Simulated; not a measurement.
# 1T-SnS2 bilayer (AB) in a perpendicular field

Aim: how the 1T-SnS2 bilayer (AB) screens a field along its normal, and what the field does to its bands. A positive field points along +c.

Main program and level: unnamed code; plane-wave DFT, PBE-D3(BJ), built-in PAW (set soft_1); PAW set soft_1, in the first sound run; inputs show where later runs differ.

Most raw output is cut from this account.

## (1) The structure

The cell holds 6 atoms: 4 S and 2 Sn. Cell: a = 3.700 Å, b = 3.700 Å, c = 44.230 Å, α = 90.0°, β = 90.0°, γ = 120.0°. Regions: layer 1: 1T-SnS2, 3 atoms (2 S and 1 Sn); layer 2: 1T-SnS2, 3 atoms (2 S and 1 Sn). Vacuum lies along c.

## (2) Relaxation

The starting cell is a guess, so the in-plane lattice and the atoms are relaxed first, with the slab cut off from its images along the normal.

input.yaml

```yaml
crystal:
  lattice:
    - [3.7, 0.0, 0.0]
    - [-1.85, 3.204293994, 0.0]
    - [0.0, 0.0, 44.2303336865]
  atoms:
    - { symbol: S, position: [0.6666666667, 0.3333333333, 0.4250476637] }
    - { symbol: Sn, position: [0.0, 0.0, 0.4455671432] }
    - { symbol: S, position: [0.3333333333, 0.6666666667, 0.4660866225] }
    - { symbol: S, position: [0.0, 0.0, 0.5339133775] }
    - { symbol: Sn, position: [0.3333333333, 0.6666666667, 0.5544328568] }
    - { symbol: S, position: [0.6666666667, 0.3333333333, 0.5749523363] }
  periodic: [true, true, false]
kpoints:
  mp_grid: { grid: [12, 12, 1] }
hamiltonian:
  xc: pbe
  dispersion: d3bj
  pseudopotentials: { kind: paw, paw: { folder: soft_1 } }
scf:
  occupations: { method: fermi_dirac, width: 0.05 }
  convergence: { dr2_threshold: 1.0e-09 }
relax:
  f_tol: 0.004
  max_steps: 90
  cell: {}
output:
  write_potential: true
  write_density: true
  volumetric_format: npy
```

The run is started by

```bash
> dft run input.yaml --threads 4 --pin off --max-ram 6144MiB --backend cpu --events-out ev --progress --plain --runs-dir out
```

Run time: 68 s. Hardware: 4 threads of Arm Neoverse V1, shared host; peak memory 0.99 GiB; 4.4 min of CPU time.

Relaxation path:

```
step  energy less that of the first step (eV)  largest force component (eV/Å)  volume (Å³)
   1                                   0.0000                          6.1119       524.39
   2                                  -4.4657                          3.4316       542.78
   3                                  -6.1050                          1.7090       543.07
   4                                  -6.6235                          0.6479       539.21
   5                                  -6.8555                          0.2947       532.17
   6                                  -6.9518                          0.2213       518.85
   7                                  -6.9750                          0.1443       517.46
   8                                  -6.9784                          0.0079       514.47
   9                                  -6.9785                          0.0010       514.85
 10*                                  -6.9783                          0.0010       514.85
```

Relaxation steps marked * repeat the geometry before them on a plane-wave basis chosen anew for their cell, so energy and pressure can jump there.

Forces are held to the 12 operations that the run works with; a distortion that breaks them can't arise in this run.

```
cell as run  before  after  change
      a (Å)   3.700  3.666  -0.9 %
      b (Å)   3.700  3.666  -0.9 %
```

The atoms that moved most (Å, along periodic axes as changes of fractional coordinates times the final cell, across vacuum about the mean position):

```
atom     dx     dy      dz  length
  S6  0.000  0.000   1.138   1.138
  S1  0.000  0.000  -1.138   1.138
 Sn2  0.000  0.000  -0.563   0.563
 Sn5  0.000  0.000   0.563   0.563
  S4  0.000  0.000  -0.009   0.009
  S3  0.000  0.000   0.009   0.009
```

The relaxed structure:

```xyz
6
Lattice="3.6662 0.0000 0.0000 -1.8331 3.1750 0.0000 0.0000 0.0000 44.2303" Properties=species:S:1:pos:R:3
S     1.8331    1.0583   17.6622
Sn    0.0000    0.0000   19.1445
S     0.0000    2.1167   20.6240
S     0.0000    0.0000   23.6063
Sn    0.0000    2.1167   25.0858
S     1.8331    1.0583   26.5681
```

The lattice constant a goes from 3.700 to 3.666 Å.

## (3) Atoms held, field 0

A sawtooth potential applies the field, turning back in the middle of the vacuum. With the dipole correction the typed value is the field outside the slab. The induced dipole is small, so the SCF threshold is tight.

The cell differs from the one that the last finished run ended in (c 44.230 → 26.906 Å).

input.yaml

```yaml
crystal:
  lattice:
    - [3.6661733955, 0.0, 0.0]
    - [-1.8330866978, 3.1749992952, 0.0]
    - [0.0, 0.0, 26.9058902912]
  atoms:
    - { symbol: S, position: [0.6666666667, 0.3333333333, 0.3344992454] }
    - { symbol: Sn, position: [0.0, 0.0, 0.3895901051] }
    - { symbol: S, position: [0.3333333333, 0.6666666667, 0.4445784475] }
    - { symbol: S, position: [0.0, 0.0, 0.5554215525] }
    - { symbol: Sn, position: [0.3333333333, 0.6666666667, 0.6104098949] }
    - { symbol: S, position: [0.6666666667, 0.3333333333, 0.6655007546] }
kpoints:
  mp_grid: { grid: [18, 18, 1] }
  band_path:
    path: [[0, 0, 0], [0.5, 0, 0], [0.33333333, 0.33333333, 0], [0, 0, 0]]
    npoints: 16
hamiltonian:
  xc: pbe
  dispersion: d3bj
  pseudopotentials: { kind: paw, paw: { folder: soft_1 } }
scf:
  occupations: { method: fermi_dirac, width: 0.05 }
  convergence: { dr2_threshold: 1.0e-10 }
efield:
  axis: 3
  dipole_correction: true
  ramp_position: 0.97
  ramp_width: 0.06
  amplitude: 0
output:
  dos: { projected: true, e_range: [-6, 5] }
  bader: true
  write_potential: true
  write_density: true
  volumetric_format: npy
  elf: true
```

Elapsed: 31 s, on 4 threads; peak memory 0.77 GiB; 2 min of CPU time.

This step gave:

```yaml
dipole_along_the_normal: 4.43e-7 e·Å
gap_along_the_path: 1.343 eV
smallest_direct_gap_along_the_path: 1.570 eV
ionisation_energy_upper_face: 6.743 eV
electron_affinity_upper_face: 5.400 eV
gap_the_smaller_of_path_and_mesh: 1.343 eV
```

Running mean over a fixed 2.5 Å (it still follows the layers) of the planar mean; the ramp of the sawtooth is left out. Table of electron's electrostatic potential energy less the Fermi level by z:

```
z (Å)  electron's electrostatic potential energy less the Fermi level (eV)
  3.5                                                                 6.02
  4.0                                                                 6.02
  4.5                                                                 6.02
  5.0                                                                 6.02
  5.5                                                                 6.01
  6.0                                                                 5.99
  6.5                                                                 5.91
  7.0                                                                 5.50
  7.5                                                                 4.00
  8.0                                                                 1.75
  8.5                                                               -0.542
  9.0                                                                -2.89
  9.5                                                                -4.83
 10.0                                                                -5.85
 10.5                                                                -5.95
 11.0                                                                -5.84
 11.5                                                                -4.74
 12.0                                                                -2.77
 12.5                                                               -0.523
 13.0                                                                 1.30
 13.5                                                                 1.88
 14.0                                                                 1.01
 14.5                                                               -0.925
 15.0                                                                -3.18
 15.5                                                                -5.04
 16.0                                                                -5.90
 16.5                                                                -5.94
 17.0                                                                -5.77
 17.5                                                                -4.50
 18.0                                                                -2.46
 18.5                                                               -0.111
 19.0                                                                 2.19
 19.5                                                                 4.36
 20.0                                                                 5.63
 20.5                                                                 5.94
 21.0                                                                 6.00
 21.5                                                                 6.01
 22.0                                                                 6.02
 22.5                                                                 6.02
 23.0                                                                 6.02
 23.5                                                                 6.02
```

The density of states has structure finer than the step of the table below, so its rows give means over 0.25 eV, whole bins alone (the curve runs from -6 to 2.6 eV). Peaks (eV: height): -2.940: 6.94, -1.530: 14.5, -1.260: 12.1, -1.010: 11.9, -0.950: 11.2, -0.820: 13.5, 1.990: 6.12.

The density of states by energy, zero at the Fermi level of the run, which the smearing sets inside the gap; means over each step:

energy (eV), density of states (states/eV a cell) and a bar:
```
    -5.75        0.7 ##
    -5.50        0.7 ##
    -5.25        0.2 #
    -5.00        2.0 #######
    -4.75        3.7 #############
    -4.50        3.3 ###########
    -4.25        2.3 ########
    -4.00        2.6 #########
    -3.75        3.1 ###########
    -3.50        3.5 ############
    -3.25        4.3 ###############
    -3.00        6.0 ####################
    -2.75        4.8 #################
    -2.50        3.5 ############
    -2.25        2.5 #########
    -2.00        3.1 ###########
    -1.75        4.7 ################
    -1.50        7.9 ###########################
    -1.25        8.0 ###########################
    -1.00        8.8 ##############################
    -0.75        5.0 #################
    -0.50        0.0 
    -0.25        0.0 
     0.00        0.0 
     0.25        0.0 
     0.50        0.0 
     0.75        0.6 ##
     1.00        1.0 ###
     1.25        1.7 ######
     1.50        2.2 ########
     1.75        3.8 #############
     2.00        4.3 ###############
     2.25        2.7 #########
```

Projected DOS per atom over height of the atomic layer and energy from the Fermi level. Layers: S Sn S S Sn S from below.

Ten even steps from '_' (0.00 states/eV) to '@' (2.16 states/eV), each cell a mean:
```
____________
::--::::--::
::::::::::::
............
____________
____________
____________
____________
==__====__==
@@__@@@@__@@
@@__####__@@
==__----__==
::__::::__::
==..====..==
==::====::==
--::----::--
::..::::..::
....::::....
::::----::::
............
____________
..__....__..
```
Columns: height of the atomic layer (Å) from 9 to 17.9 (not evenly spaced); rows upwards: energy from the Fermi level (eV) from -5.96 to 2.59.

The electronic bands at the labelled points (eV, zero at the Fermi level of the run, which the smearing sets inside the gap):

```
  point  band 23  band 24  band 25  band 26  band 27  band 28  band 29  band 30
      Γ    -0.89    -0.89    -0.83    -0.83     1.47     2.09     3.04     3.13
halfway    -1.63    -0.97    -0.91    -0.78     1.75     1.89     4.04     4.38
      M    -1.57    -1.12    -0.99    -0.95     0.62     1.01     3.90     4.08
halfway    -1.61    -1.58    -1.29    -1.03     1.40     1.76     4.84     5.02
      K    -1.53    -1.45    -1.45    -1.30     1.93     1.93     4.92     5.34
halfway    -1.70    -1.44    -1.33    -0.77     2.03     2.21     4.73     4.89
      Γ    -0.89    -0.89    -0.83    -0.83     1.47     2.09     3.04     3.13
```

Electrostatic potential energy in the ca plane at fractional y = 0.000, with atoms of Sn and S within 0.2 Å of it. With pseudopotentials it is smooth inside the atoms' cores, unlike the true potential.

Ten even steps from '0' (-32 eV) to '9' (6 eV), each cell a mean:
```
99999999999999999999851595168999984000278999
99999999999999999999873010378999997312688889
99999999999999999999887545788999999877887888
99999999999999999998888878888899999998876778
99999999999999999998788888887899999998765677
99999999999999999998888888888899999998866677
99999999999999999999888767888999999888877788
99999999999999999999875212578999998645788889
99999999999999999999861252168999995000378899
99999999999999999999851797058999983000178999
```
Columns run along c (16.0 Å, from fractional 0.06 to 0.66 of the cell; values clipped at the 3rd and 97th percentile), rows up along a (3.7 Å). Atoms in or near the plane, at fractional coordinates: Sn at (0.39, 0.00), S at (0.56, 0.00).

ELF in the ca plane at fractional y = 0.000, with atoms of Sn and S within 0.2 Å of it. It is the smooth field of the valence electrons, not physical close to the nuclei.

Values, 6 rows by 16 columns, each cell a mean:
```
0.00 0.00 0.00 0.00 0.00 0.00 0.04 0.18 0.12 0.16 0.14 0.13 0.83 0.51 0.51 0.07
0.00 0.00 0.00 0.00 0.00 0.05 0.30 0.49 0.28 0.32 0.47 0.13 0.55 0.74 0.36 0.31
0.00 0.00 0.00 0.00 0.01 0.14 0.61 0.71 0.32 0.41 0.73 0.33 0.08 0.23 0.23 0.51
0.00 0.00 0.00 0.00 0.00 0.12 0.55 0.68 0.32 0.40 0.69 0.28 0.19 0.38 0.25 0.48
0.00 0.00 0.00 0.00 0.00 0.02 0.18 0.36 0.24 0.27 0.34 0.10 0.70 0.79 0.42 0.21
0.00 0.00 0.00 0.00 0.00 0.00 0.02 0.16 0.09 0.13 0.12 0.15 0.83 0.33 0.53 0.04
```
Columns run along c (16.0 Å, from fractional 0.06 to 0.66 of the cell), rows up along a (3.7 Å). Atoms in or near the plane, at fractional coordinates: Sn at (0.39, 0.00), S at (0.56, 0.00).

Valence density in the ca plane at fractional y = 0.000, with atoms of Sn and S within 0.2 Å of it. It is the smooth field of the valence electrons, not physical close to the nuclei.

Values in units of 1e0 e/Å³, 6 rows by 16 columns, each cell a mean:
```
0.0 0.0 0.0 0.0 0.0 0.0 0.0 0.2 4.1 2.8 0.1 0.0 0.6 0.9 0.4 0.1
0.0 0.0 0.0 0.0 0.0 0.0 0.1 0.2 0.5 0.4 0.2 0.1 0.2 0.5 0.3 0.2
0.0 0.0 0.0 0.0 0.0 0.0 0.1 0.3 0.2 0.2 0.3 0.1 0.0 0.1 0.3 0.4
0.0 0.0 0.0 0.0 0.0 0.0 0.1 0.3 0.2 0.2 0.3 0.1 0.1 0.2 0.3 0.3
0.0 0.0 0.0 0.0 0.0 0.0 0.0 0.2 1.0 0.7 0.1 0.0 0.3 0.7 0.3 0.1
0.0 0.0 0.0 0.0 0.0 0.0 0.0 0.2 5.7 3.9 0.1 0.0 0.7 0.8 0.4 0.1
```
Columns run along c (16.0 Å, from fractional 0.06 to 0.66 of the cell), rows up along a (3.7 Å). Atoms in or near the plane, at fractional coordinates: Sn at (0.39, 0.00), S at (0.56, 0.00).

The gap is 1.34 eV, with the valence edge 6.74 eV and the conduction edge 5.40 eV under the upper vacuum level.

## (4) Atoms held, field 0.05 V/Å

Changes to input.yaml since step 3:

```diff
@@ -29,6 +29,4 @@
   ramp_width: 0.06
-  amplitude: 0
+  amplitude: 0.05
 output:
-  dos: { projected: true, e_range: [-6, 5] }
-  bader: true
   write_potential: true
@@ -36,2 +34 @@
   volumetric_format: npy
-  elf: true
```

Elapsed: 21 s, on 4 threads; peak memory 0.75 GiB; 79 s of CPU time.

The dipole is 0.0309 e·Å, and the gap 1.333 eV.

## (5) Atoms held, field -0.05 V/Å

Changes to input.yaml since step 4:

```diff
@@ -29,3 +29,3 @@
   ramp_width: 0.06
-  amplitude: 0.05
+  amplitude: -0.05
 output:
```

Wall time 20 s (4 threads); peak memory 0.75 GiB; 78 s of CPU time.

The dipole is -0.0309 e·Å, and the gap 1.333 eV.

## (6) Atoms held, field 0.1 V/Å

Changes to input.yaml since step 5:

```diff
@@ -27,5 +27,5 @@
   dipole_correction: true
-  ramp_position: 0.97
-  ramp_width: 0.06
-  amplitude: -0.05
+  ramp_position: 0.9535
+  ramp_width: 0.0929
+  amplitude: 0.1
 output:
```

Elapsed: 20 s, on 4 threads; peak memory 0.74 GiB; 77 s of CPU time.

The dipole is 0.0619 e·Å, and the gap 1.309 eV.

## (7) Single point, field 0.2 V/Å

Changes to input.yaml since step 6:

```diff
@@ -29,3 +29,3 @@
   ramp_width: 0.0929
-  amplitude: 0.1
+  amplitude: 0.2
 output:
```

Elapsed: 21 s, on 4 threads; peak memory 0.75 GiB.

The dipole is 0.124 e·Å, and the gap 1.240 eV.

## (8) Single point, field 0.3 V/Å

Changes to input.yaml since step 7:

```diff
@@ -27,6 +27,8 @@
   dipole_correction: true
-  ramp_position: 0.9535
-  ramp_width: 0.0929
-  amplitude: 0.2
+  ramp_position: 0.9509
+  ramp_width: 0.0983
+  amplitude: 0.3
 output:
+  dos: { projected: true, e_range: [-6, 5] }
+  bader: true
   write_potential: true
@@ -34 +36,2 @@
   volumetric_format: npy
+  elf: true
```

It took 32 s on 4 threads; peak memory 0.75 GiB; 2.1 min of CPU time.

The dipole is 0.186 e·Å, and the gap 1.155 eV.

## (9) Response, atoms held

This step: plane-wave DFT, PBE-D3(BJ), built-in PAW (set soft_1); response to a field along the normal, atoms held; PAW set soft_1.

The dipoles give the slope, and the difference of two potentials shows where the field is screened.

This step gave:

```yaml
equivalent_conductor_thickness_p_eps_0ae: 9.617 Å
distance_between_the_outer_atoms: 8.906 Å
```

Table of dipole of the cell by applied field:

```
applied field (V/Å)  dipole of the cell (e·Å)
             -0.050                   -0.0309
              0.000                    4.4e-7
              0.050                    0.0309
              0.100                    0.0619
              0.200                     0.124
              0.300                     0.186
```

Local field over the applied field, running mean. From the potentials at -0.05 and 0.05 V/Å; running mean over 2.5 Å. Local field over applied field against z:

```
z (Å)  local field over applied field
    5                           0.997
    6                           0.975
    7                           0.838
    8                           0.514
    9                           0.193
   10                          0.0734
   11                          0.0731
   12                           0.169
   13                           0.332
   14                           0.322
   15                           0.155
   16                          0.0688
   17                          0.0785
   18                           0.216
   19                           0.548
   20                           0.860
   21                           0.980
   22                           0.998
```

Electrons, planar mean, per unit field. The induced electron density by z:

```
z (Å)  induced electron density (e/Å³ per V/Å)
  4.5                                   2.8e-6
  5.0                                   9.9e-6
  5.5                                   3.4e-5
  6.0                                   1.1e-4
  6.5                                   3.3e-4
  7.0                                   9.0e-4
  7.5                                  0.00214
  8.0                                  0.00349
  8.5                                  0.00240
  9.0                                  0.00115
  9.5                                   1.9e-4
 10.0                                  -9.4e-4
 10.5                                   3.3e-5
 11.0                                   9.5e-4
 11.5                                  -2.9e-4
 12.0                                 -0.00112
 12.5                                 -0.00204
 13.0                                 -0.00205
 13.5                                   2.4e-4
 14.0                                  0.00227
 14.5                                  0.00179
 15.0                                  0.00107
 15.5                                  -8.7e-5
 16.0                                  -8.8e-4
 16.5                                   1.6e-4
 17.0                                   9.6e-4
 17.5                                  -5.6e-4
 18.0                                 -0.00122
 18.5                                 -0.00281
 19.0                                 -0.00336
 19.5                                 -0.00186
 20.0                                  -7.5e-4
 20.5                                  -2.7e-4
 21.0                                  -8.8e-5
 21.5                                  -2.7e-5
 22.0                                  -7.8e-6
 22.5                                  -2.2e-6
```

The smaller of the gaps on the path and on the k-mesh, counted as 0 under 0.03 eV. The gap by applied field:

```
applied field (V/Å)  gap (eV)
             -0.050      1.33
              0.000      1.34
              0.050      1.33
              0.100      1.31
              0.200      1.24
              0.300      1.15
```

By hand: between -0.05 and 0.05 V/Å the dipole changes by 0.06187 e·Å, a slope of 0.6187 e·Å²/V. A perfect conductor of thickness t has p = ε₀AEt, so t = 180.95 × 0.6187 / 11.640 = 9.62 Å (e/ε₀ = 180.95 V·Å, A in Å²).

The induced dipole is that of a conductor 9.62 Å thick.

[end of part 1 of 2]

[Logs are printed without paths, hosts, clocks, repeated set-up lines and the standing remarks that a program may print on its own settings, such as how far it seeks lower states.]

[Hosts, paths, dates, database ids (printed as entryN), source tags and the programs' standing remarks are cut or masked in the printed files.]

[Maps of the electrostatic potential energy from the program leave out the sawtooth potential of an applied field or a dipole correction, so their vacuum need not be flat; planar profiles and work functions include it.]

[The density of states shown here was stored with 400 of the rows of the run's finer table, so its peaks can read low, often by over a quarter, or be missed, and its means over a window can be off by a tenth or more.]
